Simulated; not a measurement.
**Si on Y(0001): change of the work function**

How does Si on the hcp site change the work function of Y(0001) as the layer fills?

Calculated with an electronic-structure code; plane-wave DFT, LDA, built-in PAW, in the first sound run; inputs show where later runs differ.

## Step 1: Starting point

The cell holds 4 atoms: 4 Y. Cell: a = 3.650 Å, b = 3.650 Å, c = 26.601 Å, α = 90.0°, β = 90.0°, γ = 60.0°. Vacuum lies along c.

As a file:

```
Y
1.0
     3.65000    0.00000    0.00000
     1.82500    3.16099    0.00000
     0.00000    0.00000   26.60122
Y
4
Direct
  0.66667 0.66667 0.33833
  0.00000 0.00000 0.44611
  0.66667 0.66667 0.55389
  0.00000 0.00000 0.66167
```

## Step 2: The clean slab

The bare slab comes first, as the zero from which every change is counted. The two lowest layers are held at bulk places and the upper ones relax. The dipole correction removes the false field that a one-sided slab makes across the periodic vacuum, so each face gets a flat vacuum level of its own.

input.yaml

```yaml
crystal:
  lattice:
    - [3.65, 0.0, 0.0]
    - [1.825, 3.1609927238, 0.0]
    - [0.0, 0.0, 26.601225]
  atoms:
    - { symbol: "Y", position: [0.6666666667, 0.6666666667, 0.3383302837] }
    - { symbol: "Y", position: [0.0, 0.0, 0.4461100946] }
    - { symbol: "Y", position: [0.6666666667, 0.6666666667, 0.5538899054] }
    - { symbol: "Y", position: [0.0, 0.0, 0.6616697163] }
kpoints:
  mp_grid: { grid: [10, 10, 1] }
hamiltonian:
  xc: lda
scf:
  occupations: { method: fermi_dirac, width: 0.1 }
  convergence: { dr2_threshold: 1.0e-08 }
efield:
  axis: 3
  dipole_correction: true
  ramp_position: 0.97
  ramp_width: 0.06
relax:
  f_tol: 0.02
  max_steps: 60
  constraints: [{ sites: [0, 1] }]
output:
  write_potential: true
  write_density: true
  volumetric_format: npy
```

The run is started by

```bash
dft run input.yaml --threads 4 --pin off --max-ram 12288MiB --backend cpu --events-out ev --progress --plain --runs-dir out
```

Numbers of over 12 decimals in the logs are rounded to 6 here.

Output:

```text
Engine: dft, x86_64-unknown-linux-gnu
Pseudopotentials: kind: paw
Pseudopotential: Y, paw, valence charge 11, recommended cutoff 420 eV (normal), Y.paw
Functional definition: SPW92
  exchange = slater_x
  correlation = pw_c
Crystal: 4 atoms, lattice volume = 306.915 Å³
Basis set: ecut = 420 eV, 5921 PW (Γ)
Bands: 27, of which v1, the nominal top of the filled ones, is band 22 counted from 1 (21 counted from 0)
Symmetry: 6 space group operations
k-points: 14 of 100 (time reversal used)
Non-local potential: Y, projectors of the file, l = 0: 3, l = 1: 2, l = 2: 2, l = 3: 1
PAW form: soft (Blöchl's): semilocal exchange-correlation on the pseudo side does not see the compensation charge
PAW frozen core: Y, regenerated for the run's functional, and the local potential with it (the file was generated under x = pbe(κ = 0.804, μ = 0.219515), c = pbe(β = 0.066725))
PAW one-centre angular grid: Y, 590 points (default); XC on 64 Gauss nodes
Initial density: superposition of atomic densities (neutral atoms: chi_scale 0, normalization atom), corrected by the library's trained network
Initial wavefunctions: pseudopotential atomic-orbital guess
Functional: x = slater, c = lda
SCF iter   1: F=—  HF=-14980.566075 eV  |F-HF|=—  |Δ(HF+E_count)|=         —  Δρ=4.17e-3  dr2=5.28e-1  ethr=1.77e-3  p=0.000 e·Å  D=5.70e-14 V/Å  ΔV_dip=-0.00 eV  dr2_dipole=1.48e-6  V_vac-E_F(+/−)=3.23/3.23 eV  ⟨swp⟩=6.9  Hψ=3799  notcnv=0
efield: sawtooth ramp at fractional position 0.9700 (set: `efield.ramp_position`, or a place that a band, a saddle search or an elastic batch's reference lends), width 0.0600; the density the first Hamiltonian is built on has a dipole p = 0.000 e·Å; the dipole correction subtracts the counter field D = 5.70e-14 V/Å, which shifts the + side's vacuum level by -0.00 eV against the − side's; the planar-averaged density in the ramp window peaks in size at 3.3e-5 e/Å³
automatic band count: the SCF goes on with 32 bands, as 27 were too few: the levels above may hold too much charge
preconditioner: auto → LDOS  [metal: Δε(μ)=0.010 eV  Ē_g=2.507 eV  σ=0.100 eV  W_gap=0.02  n_scr=16 (ndim 8)  ℏωp=7.3 eV  f_vac=0.494  D(μ)=9.98/eV (n_scr^D=86)  β→1.0]
SCF iter   2: F=—  HF=-14980.551647 eV  |F-HF|=—  |Δ(HF+E_count)|=   1.44e-2  Δρ=9.45e-4  dr2=3.58e-3  ethr=1.20e-3  p=-0.000 e·Å  D=-7.87e-6 V/Å  ΔV_dip=0.00 eV  dr2_dipole=3.80e-7  V_vac-E_F(+/−)=3.46/3.46 eV  ⟨swp⟩=1.0  Hψ=560  notcnv=0
SCF iter   3: F=—  HF=-14980.551828 eV  |F-HF|=—  |Δ(HF+E_count)|=   1.81e-4  Δρ=4.46e-4  dr2=4.95e-3  ethr=8.13e-6  p=0.000 e·Å  D=1.46e-6 V/Å  ΔV_dip=-0.00 eV  dr2_dipole=8.40e-8  V_vac-E_F(+/−)=3.49/3.49 eV  ⟨swp⟩=2.0  Hψ=713  notcnv=0
SCF iter   4: F=—  HF=-14980.551643 eV  |F-HF|=—  |Δ(HF+E_count)|=   1.86e-4  Δρ=1.84e-4  dr2=1.98e-4  ethr=8.13e-6  p=-0.000 e·Å  D=-2.60e-6 V/Å  ΔV_dip=0.00 eV  dr2_dipole=2.07e-7  V_vac-E_F(+/−)=3.51/3.51 eV  ⟨swp⟩=2.6  Hψ=644  notcnv=0
SCF iter   5: F=—  HF=-14980.551606 eV  |F-HF|=—  |Δ(HF+E_count)|=   3.62e-5  Δρ=3.24e-5  dr2=2.22e-5  ethr=4.51e-7  p=0.000 e·Å  D=2.47e-7 V/Å  ΔV_dip=-0.00 eV  dr2_dipole=1.38e-9  V_vac-E_F(+/−)=3.52/3.52 eV  ⟨swp⟩=2.0  Hψ=689  notcnv=0
SCF iter   6: F=—  HF=-14980.551607 eV  |F-HF|=—  |Δ(HF+E_count)|=   3.07e-7  Δρ=1.72e-5  dr2=2.65e-6  ethr=5.05e-8  p=-0.000 e·Å  D=-2.51e-7 V/Å  ΔV_dip=0.00 eV  dr2_dipole=2.55e-9  V_vac-E_F(+/−)=3.53/3.53 eV  ⟨swp⟩=2.8  Hψ=628  notcnv=0
SCF iter   7: F=—  HF=-14980.551664 eV  |F-HF|=—  |Δ(HF+E_count)|=   5.73e-5  Δρ=7.69e-6  dr2=8.76e-7  ethr=6.03e-9  p=0.000 e·Å  D=1.66e-7 V/Å  ΔV_dip=-0.00 eV  dr2_dipole=3.72e-10  V_vac-E_F(+/−)=3.53/3.53 eV  ⟨swp⟩=2.0  Hψ=615  notcnv=0
SCF iter   8: F=—  HF=-14980.551664 eV  |F-HF|=—  |Δ(HF+E_count)|=   3.07e-8  Δρ=2.44e-6  dr2=6.25e-8  ethr=1.99e-9  p=0.000 e·Å  D=7.79e-9 V/Å  ΔV_dip=-0.00 eV  dr2_dipole=1.85e-11  V_vac-E_F(+/−)=3.53/3.53 eV  ⟨swp⟩=1.2  Hψ=470  notcnv=0
SCF iter   9: F=—  HF=-14980.551664 eV  |F-HF|=—  |Δ(HF+E_count)|=   4.01e-9  Δρ=7.61e-7  dr2=1.32e-8  ethr=2.27e-11  p=0.000 e·Å  D=1.93e-8 V/Å  ΔV_dip=-0.00 eV  dr2_dipole=3.96e-12  V_vac-E_F(+/−)=3.53/3.53 eV  ⟨swp⟩=8.8  Hψ=2648  notcnv=0
SCF iter  10: F=-14980.551664 eV  HF=-14980.551664 eV  |F-HF|=2.56e-10  |Δ(HF+E_count)|=  5.11e-10  Δρ=1.39e-7  dr2=3.59e-10  ethr=2.27e-11  p=0.000 e·Å  D=3.55e-8 V/Å  ΔV_dip=-0.00 eV  dr2_dipole=1.45e-13  V_vac-E_F(+/−)=3.53/3.53 eV  ⟨swp⟩=7.9  Hψ=2088  notcnv=0
SCF 1 converged in 10 iterations: F = -14980.551664 eV  dr2 = 3.59e-10
  greatest PAW one-centre occupation: 0.993 electrons in one spin orbital (limit 2), on the Y atom at site 3 (counted from 0), in its partial waves of l = 0
relax step   1: F+E_penalty+E_count = -14980.55166397 eV  Δ(F+E_penalty+E_count) = +0.000e0 eV  max|allowed force component| = 4.585e-1 eV/Å  Δτ_max = 0.0000 Å  (10 SCF iters, accepted)
Bands: 32, of which v1, the nominal top of the filled ones, is band 22 counted from 1 (21 counted from 0)
Initial density: handed on by an earlier stage of this run
Initial wavefunctions: those handed on with the density
iter 1 solved again at ethr=2.72e-3 eV; its pass at ethr=3.10e-3 eV (dr2=1.20e0 eV) is discarded
SCF iter   1: F=—  HF=-14980.671745 eV  |F-HF|=—  |Δ(HF+E_count)|=         —  Δρ=4.95e-3  dr2=1.32e0  ethr=2.72e-3  p=0.000 e·Å  D=4.23e-8 V/Å  ΔV_dip=-0.00 eV  dr2_dipole=3.56e-2  V_vac-E_F(+/−)=3.58/3.58 eV  ⟨swp⟩=1.0  Hψ=1698  notcnv=0
efield: sawtooth ramp at fractional position 0.9700 (set: `efield.ramp_position`, or a place that a band, a saddle search or an elastic batch's reference lends), width 0.0600; the density the first Hamiltonian is built on has a dipole p = 0.000 e·Å; the dipole correction subtracts the counter field D = 4.23e-8 V/Å, which shifts the + side's vacuum level by -0.00 eV against the − side's; the planar-averaged density in the ramp window peaks in size at 6.1e-7 e/Å³
preconditioner: auto → LDOS  [metal: Δε(μ)=0.040 eV  Ē_g=2.591 eV  σ=0.100 eV  W_gap=0.10  n_scr=16 (ndim 8)  ℏωp=7.3 eV  f_vac=0.503  D(μ)=8.25/eV (n_scr^D=72)  β→1.0]
SCF iter   2: F=—  HF=-14980.617953 eV  |F-HF|=—  |Δ(HF+E_count)|=   5.38e-2  Δρ=2.13e-3  dr2=8.62e-2  ethr=2.72e-3  p=0.009 e·Å  D=5.32e-3 V/Å  ΔV_dip=-0.14 eV  dr2_dipole=1.30e-2  V_vac-E_F(+/−)=3.38/3.53 eV  ⟨swp⟩=1.9  Hψ=475  notcnv=0
SCF iter   3: F=—  HF=-14980.610539 eV  |F-HF|=—  |Δ(HF+E_count)|=   7.41e-3  Δρ=8.26e-4  dr2=1.65e-2  ethr=1.96e-4  p=0.003 e·Å  D=2.00e-3 V/Å  ΔV_dip=-0.05 eV  dr2_dipole=1.83e-4  V_vac-E_F(+/−)=3.48/3.53 eV  ⟨swp⟩=2.1  Hψ=724  notcnv=0
[...]
SCF iter   5: F=—  HF=-14980.621810 eV  |F-HF|=—  |Δ(HF+E_count)|=   2.22e-4  Δρ=8.96e-5  dr2=1.26e-4  ethr=3.24e-6  p=0.002 e·Å  D=1.45e-3 V/Å  ΔV_dip=-0.04 eV  dr2_dipole=8.27e-6  V_vac-E_F(+/−)=3.49/3.53 eV  ⟨swp⟩=2.1  Hψ=682  notcnv=0
SCF iter   6: F=—  HF=-14980.621816 eV  |F-HF|=—  |Δ(HF+E_count)|=   6.04e-6  Δρ=5.91e-5  dr2=2.15e-5  ethr=2.86e-7  p=0.001 e·Å  D=8.04e-4 V/Å  ΔV_dip=-0.02 eV  dr2_dipole=1.16e-6  V_vac-E_F(+/−)=3.51/3.53 eV  ⟨swp⟩=2.4  Hψ=594  notcnv=0
SCF iter   7: F=—  HF=-14980.621821 eV  |F-HF|=—  |Δ(HF+E_count)|=   4.95e-6  Δρ=1.30e-5  dr2=2.29e-6  ethr=4.88e-8  p=0.001 e·Å  D=4.73e-4 V/Å  ΔV_dip=-0.01 eV  dr2_dipole=5.05e-8  V_vac-E_F(+/−)=3.52/3.54 eV  ⟨swp⟩=2.2  Hψ=707  notcnv=0
SCF iter   8: F=—  HF=-14980.621875 eV  |F-HF|=—  |Δ(HF+E_count)|=   5.44e-5  Δρ=8.24e-6  dr2=6.05e-7  ethr=5.20e-9  p=0.001 e·Å  D=3.26e-4 V/Å  ΔV_dip=-0.01 eV  dr2_dipole=4.86e-8  V_vac-E_F(+/−)=3.53/3.54 eV  ⟨swp⟩=2.0  Hψ=715  notcnv=0
SCF iter   9: F=—  HF=-14980.621875 eV  |F-HF|=—  |Δ(HF+E_count)|=   4.50e-8  Δρ=1.88e-6  dr2=1.37e-7  ethr=1.37e-9  p=0.000 e·Å  D=2.87e-4 V/Å  ΔV_dip=-0.01 eV  dr2_dipole=1.75e-10  V_vac-E_F(+/−)=3.53/3.54 eV  ⟨swp⟩=2.4  Hψ=636  notcnv=0
SCF iter  10: F=-14980.621875 eV  HF=-14980.621875 eV  |F-HF|=1.35e-9  |Δ(HF+E_count)|=   3.65e-9  Δρ=5.87e-7  dr2=3.03e-9  ethr=2.27e-11  p=0.000 e·Å  D=2.73e-4 V/Å  ΔV_dip=-0.01 eV  dr2_dipole=1.55e-11  V_vac-E_F(+/−)=3.53/3.54 eV  ⟨swp⟩=7.9  Hψ=2730  notcnv=0
SCF 3 converged in 10 iterations: F = -14980.621875 eV  dr2 = 3.03e-9
relax step   3: F+E_penalty+E_count = -14980.62187493 eV  Δ(F+E_penalty+E_count) = -1.228e-2 eV  max|allowed force component| = 3.527e-2 eV/Å  Δτ_max = 0.1815 Å  (10 SCF iters, accepted)
SCF iter   1: F=—  HF=-14980.623732 eV  |F-HF|=—  |Δ(HF+E_count)|=         —  Δρ=8.48e-4  dr2=4.99e-2  ethr=1.05e-3  p=0.000 e·Å  D=2.73e-4 V/Å  ΔV_dip=-0.01 eV  dr2_dipole=2.86e-3  V_vac-E_F(+/−)=3.52/3.53 eV  ⟨swp⟩=2.4  Hψ=789  notcnv=0
efield: sawtooth ramp at fractional position 0.9700 (set: `efield.ramp_position`, or a place that a band, a saddle search or an elastic batch's reference lends), width 0.0600; the density the first Hamiltonian is built on has a dipole p = 0.000 e·Å; the dipole correction subtracts the counter field D = 2.73e-4 V/Å, which shifts the + side's vacuum level by -0.01 eV against the − side's; the planar-averaged density in the ramp window peaks in size at 5.3e-7 e/Å³
preconditioner: auto → LDOS  [metal: Δε(μ)=0.030 eV  Ē_g=2.573 eV  σ=0.100 eV  W_gap=0.07  n_scr=16 (ndim 8)  ℏωp=7.3 eV  f_vac=0.506  D(μ)=9.46/eV (n_scr^D=86)  β→1.0]
SCF iter   2: F=—  HF=-14980.622286 eV  |F-HF|=—  |Δ(HF+E_count)|=   1.45e-3  Δρ=3.32e-4  dr2=8.93e-4  ethr=1.14e-4  p=-0.000 e·Å  D=-1.82e-4 V/Å  ΔV_dip=0.00 eV  dr2_dipole=2.32e-5  V_vac-E_F(+/−)=3.54/3.54 eV  ⟨swp⟩=1.0  Hψ=560  notcnv=0
SCF iter   3: F=—  HF=-14980.622279 eV  |F-HF|=—  |Δ(HF+E_count)|=   6.91e-6  Δρ=1.78e-4  dr2=8.96e-4  ethr=2.03e-6  p=0.000 e·Å  D=1.89e-4 V/Å  ΔV_dip=-0.01 eV  dr2_dipole=1.21e-4  V_vac-E_F(+/−)=3.53/3.54 eV  ⟨swp⟩=2.0  Hψ=688  notcnv=0
SCF iter   4: F=—  HF=-14980.622250 eV  |F-HF|=—  |Δ(HF+E_count)|=   2.94e-5  Δρ=6.81e-5  dr2=3.09e-5  ethr=2.03e-6  p=0.000 e·Å  D=1.47e-4 V/Å  ΔV_dip=-0.00 eV  dr2_dipole=1.16e-7  V_vac-E_F(+/−)=3.53/3.54 eV  ⟨swp⟩=1.2  Hψ=452  notcnv=0
SCF iter   5: F=—  HF=-14980.622240 eV  |F-HF|=—  |Δ(HF+E_count)|=   9.52e-6  Δρ=1.34e-5  dr2=1.12e-6  ethr=7.02e-8  p=0.000 e·Å  D=2.29e-4 V/Å  ΔV_dip=-0.01 eV  dr2_dipole=1.49e-8  V_vac-E_F(+/−)=3.53/3.54 eV  ⟨swp⟩=2.0  Hψ=694  notcnv=0
SCF iter   6: F=—  HF=-14980.622299 eV  |F-HF|=—  |Δ(HF+E_count)|=   5.82e-5  Δρ=4.79e-6  dr2=1.27e-7  ethr=2.54e-9  p=0.000 e·Å  D=2.75e-4 V/Å  ΔV_dip=-0.01 eV  dr2_dipole=3.74e-9  V_vac-E_F(+/−)=3.53/3.54 eV  ⟨swp⟩=2.1  Hψ=716  notcnv=0
SCF iter   7: F=—  HF=-14980.622299 eV  |F-HF|=—  |Δ(HF+E_count)|=   9.23e-9  Δρ=1.99e-6  dr2=6.10e-8  ethr=2.88e-10  p=0.000 e·Å  D=2.94e-4 V/Å  ΔV_dip=-0.01 eV  dr2_dipole=1.15e-8  V_vac-E_F(+/−)=3.53/3.54 eV  ⟨swp⟩=2.1  Hψ=712  notcnv=0
SCF iter   8: F=-14980.622299 eV  HF=-14980.622299 eV  |F-HF|=4.10e-9  |Δ(HF+E_count)|=  2.49e-10  Δρ=6.59e-7  dr2=6.60e-9  ethr=2.27e-11  p=0.001 e·Å  D=3.00e-4 V/Å  ΔV_dip=-0.01 eV  dr2_dipole=1.16e-9  V_vac-E_F(+/−)=3.53/3.54 eV  ⟨swp⟩=7.0  Hψ=2747  notcnv=0
SCF 4 converged in 8 iterations: F = -14980.622299 eV  dr2 = 6.60e-9
relax step   4: F+E_penalty+E_count = -14980.62229859 eV  Δ(F+E_penalty+E_count) = -4.237e-4 eV  max|allowed force component| = 2.353e-3 eV/Å  Δτ_max = 0.0286 Å  (8 SCF iters, accepted)
NSCF: frozen V_eff on 14 k-points
the band table was solved once a step of the walk had ended and its energy, with any forces and stress, was formed, with the checks that follow a solve (2083 applications of the Hamiltonian). They found nothing against the state; the energy, forces and stress were not computed again (output.eigenvalues in the input reference)
WARN: The output density's exchange-correlation potential varies sharply where the density is thin. Do not read a vacuum level from v_tot or v_xc, or from such a field of the output density. On a cell that repeats whose density bears no net charge and no dipole along the vacuum's axis use v_es (v_loc + v_h of the components); under efield.dipole_correction with no amplitude use v_es + v_field, which holds any externa [...]
SCF converged after 8 iterations
Free energy (F): -14980.622299 eV
Harris-Foulkes:  -14980.622299 eV  (|F-HF|=4.10e-9)
Internal energy: -14980.326565 eV  (E = F + TS)
E sigma→0 (E₀):  -14980.474432 eV
Entropy (-TS):   -0.295733 eV (-73.933 meV/atom)
Fermi energy:    1.993923 eV
Dipole field:    D = 0.000263 V/Å  (p = 0.000446 e·Å, saw-weighted, corrected)
Work function:   Φ+ = 3.5276 eV   Φ− = 3.5346 eV
Levels:          The Fermi level and band energies are counted from a zero that moves with the ramp; work functions are not
--- Per-component energies (eV) ---
  E_band       = -811.170174
  E_kinetic    = 1217.653723
  E_local      = -26264.199732  (includes V_loc(G=0)·N_el)
  E_nonlocal   = 217.407922
  E_hartree    = 12516.572027
  E_xc         = -682.409132
  E_vxc        = -788.388977  (∫ρ·V_xc dr)
  E_paw        = -10897.632833  (= ΣΔE_a)
  E_vpaw       = -226.782910  (= ΣTr[D̂ρ^β])
  E_aug_tail   = 0.000006  (compensation charges beyond the density's cutoff)
  E_efield     = 0.000000  (sawtooth field / dipole correction)
  E_vefield    = 0.001352  (∫n·V_field dr)
  E_ewald      = 8910.963111
  E_core_change = 1.318343  (= ΣΔE_core)
  E_smearing   = -0.295733  (= −TS)
  E_closure    = -0.000000  (closes the sum)
  Σ components = -14980.622299   (vs F -14980.622299, Δ=0.00e0)
--- Forces (eV/Å), atoms counted from 1 ---
  atom   1  Y      0.00000000     0.00000000     0.43736238
  atom   2  Y      0.00000000    -0.00000000    -0.43672314
  atom   3  Y      0.00000000     0.00000000     0.00157460
  atom   4  Y      0.00000000    -0.00000000    -0.00235335
  max |Σ_I F_I| component: 1.39e-4 eV/Å
--- Band table (eV; the first three rows and the last of 14) ---
  k-point 0: bands = [... 18 lower, -0.8264, -0.0312, 2.1605, 2.1835, 2.9629, 3.3631, 3.4128, 3.4128, ... 6 higher]
  k-point 1: bands = [... 18 lower, -0.6303, 0.1646, 2.1471, 2.2133, 2.7686, 3.0692, 3.2209, 3.2950, ... 6 higher]
  k-point 2: bands = [... 18 lower, -0.1150, 0.6607, 1.9846, 2.2036, 2.2764, 2.6455, 2.7254, 3.0742, ... 6 higher]
  k-point 13: bands = [... 18 lower, 1.2783, 1.5431, 1.6077, 1.8312, 2.0167, 2.3345, 2.4230, 2.5937, ... 6 higher]
--- Relaxed structure (4 steps of the walk, 4 accepted, 0 SCFs on fresh bases) ---
  F+E_penalty+E_count = -14980.62229859 eV   max|allowed force component| = 2.353e-3 eV/Å
  atoms:
    - { symbol: Y, position: [0.666667, 0.666667, 0.3383302837] }
    - { symbol: Y, position: [0.0, 0.0, 0.4461100946] }
    - { symbol: Y, position: [0.666667, 0.666667, 0.549340] }
    - { symbol: Y, position: [0, 0, 0.648653] }
```

Wall time 18 s (4 threads of Intel Xeon Platinum 8259CL at 2.50GHz (Skylake/Cascade Lake), shared host); peak memory 0.64 GiB; 65 s of CPU time.

Relaxation path:

```tsv
step	energy less that of the first step (eV)	largest force component (eV/Å)
1	0.0000	0.4585
2	-0.0579	0.1550
3	-0.0702	0.0353
4	-0.0706	0.0024
```

The run keeps the 6 symmetry operations that it works with, so distortions that break them were not tested.

The atoms that moved most (Å):

```tsv
atom	dx	dy	dz	length
Y4	0.000	0.000	-0.346	0.346
Y3	0.000	0.000	-0.121	0.121
```

Final coordinates:

```cif
data_structure
_symmetry_space_group_name_H-M 'P 1'
_symmetry_Int_Tables_number 1
_cell_length_a 3.6500
_cell_length_b 3.6500
_cell_length_c 26.6012
_cell_angle_alpha 90.000
_cell_angle_beta 90.000
_cell_angle_gamma 60.000
_cell_volume 306.91
loop_
_atom_site_label
_atom_site_type_symbol
_atom_site_fract_x
_atom_site_fract_y
_atom_site_fract_z
_atom_site_occupancy
Y1 Y 0.66667 0.66667 0.33833 1
Y2 Y 0.00000 0.00000 0.44611 1
Y3 Y 0.66667 0.66667 0.54934 1
Y4 Y 0.00000 0.00000 0.64865 1
```

Numbers from this step:

```
energy at zero smearing   : -14980.4744 eV
work function, upper face : 3.528 eV
dipole along the normal   : 4.46e-4 e·Å
```

Running mean over 2.867 Å of the planar mean; the ramp of the sawtooth is left out. Table of electron's electrostatic potential energy less the Fermi level by z:

z (Å), electron's electrostatic potential energy less the Fermi level (eV) and a bar from the least value:
```
      3.5       3.53 ##############################
      4.0       3.53 ##############################
      4.5       3.52 ##############################
      5.0       3.49 ##############################
      5.5       3.41 ##############################
      6.0       3.19 #############################
      6.5       2.68 ###########################
      7.0       1.33 #######################
      7.5      -1.22 ################
      8.0      -3.90 ########
      8.5      -5.35 ###
      9.0      -5.65 ##
      9.5      -5.54 ###
     10.0      -5.38 ###
     10.5      -5.27 ###
     11.0      -5.23 ####
     11.5      -5.25 ####
     12.0      -5.35 ###
     12.5      -5.60 ##
     13.0      -5.90 ##
     13.5      -5.85 ##
     14.0      -5.50 ###
     14.5      -5.30 ###
     15.0      -5.48 ###
     15.5      -6.09 #
     16.0      -6.42 
     16.5      -6.16 #
     17.0      -5.78 ##
     17.5      -5.57 ###
     18.0      -4.79 #####
     18.5      -2.65 ###########
     19.0       0.14 ####################
     19.5       2.15 ##########################
     20.0       2.97 ############################
     20.5       3.31 #############################
     21.0       3.45 ##############################
     21.5       3.50 ##############################
     22.0       3.52 ##############################
     22.5       3.52 ##############################
     23.0       3.53 ##############################
```

The relaxation took 4 steps and lowered the energy by 0.071 eV; the largest force on the free atoms ends at 0.0024 eV/Å.

The work function of the upper face is 3.53 eV.

[end of part 1 of 5]

[Logs are printed without paths, hosts, clocks, repeated set-up lines and the standing remarks that a program may print on its own settings, such as how far it seeks lower states.]

[Hosts, paths, dates, database ids (printed as entryN), source tags and the programs' standing remarks are cut or masked in the printed files.]

[Maps of the electrostatic potential energy from the program leave out the sawtooth potential of an applied field or a dipole correction, so their vacuum need not be flat; planar profiles and work functions include it.]
